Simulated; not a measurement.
Computed results, one entry a study. Some values are withheld and marked by numbers in brackets.

```
The stack of 1T-SnS2 under 1T-ZrS2, upper layer turned by 180° under a gate
1.0
     3.65556    0.00000    0.00000
    -1.82778    3.16581    0.00000
     0.00000    0.00000   46.82158
S Sn Zr
4 1 1
Direct
  0.66667 0.33333 0.40580
  0.33333 0.66667 0.46925
  0.66667 0.33333 0.53213
  0.00000 0.00000 0.59420
  0.00000 0.00000 0.43755
  0.33333 0.66667 0.56314
# method: plane-wave DFT, PBE-D3(BJ), built-in PAW (and 1 further level or step)
# program: unnamed code
# settings of one run: cutoff 420 eV, 36×36×1 k-mesh, Fermi-Dirac occupations, smearing width 0.05 eV, 2 layers, stack of 1T-SnS2 under 1T-ZrS2, upper layer turned by 180°, gates one, above, added electrons 0, distance from the layer to a gate 5 Å
# cost: 10 runs, 27 min in all on 4 threads of Intel Xeon 6975P-C (Granite Rapids), shared host (the runs of this entry)
# notes: The program’s warnings: xc potential rough in thin density. Spin-orbit coupling is left out, which matters for the bands of elements this heavy.
# gap with uncharged gates: 1.06 eV
# gate voltage at 15×10¹³ holes per cm²: [1]
# gate voltage at 15×10¹³ electrons per cm²: +11.35 V
# total capacitance near 11.5×10¹³ holes per cm²: 2.10 µF/cm²
```

**Question.** What are the withheld values?

[1] gate voltage at 15×10¹³ holes per cm² (1T-SnS2 under 1T-ZrS2, AA'): -11.94 V. Putting 15×10¹³ holes per cm² on the layer takes -11.94 V on the gate; how far the Fermi level moves against the bands is taken for single layers without spin and with an even electron count alone.

[Logs are printed without paths, hosts, clocks, repeated set-up lines and the standing remarks that a program may print on its own settings, such as how far it seeks lower states.]

[Hosts, paths, dates, database ids (printed as entryN), source tags and the programs' standing remarks are cut or masked in the printed files.]

[Maps of the electrostatic potential energy from the program leave out the sawtooth potential of an applied field or a dipole correction, so their vacuum need not be flat; planar profiles and work functions include it.]
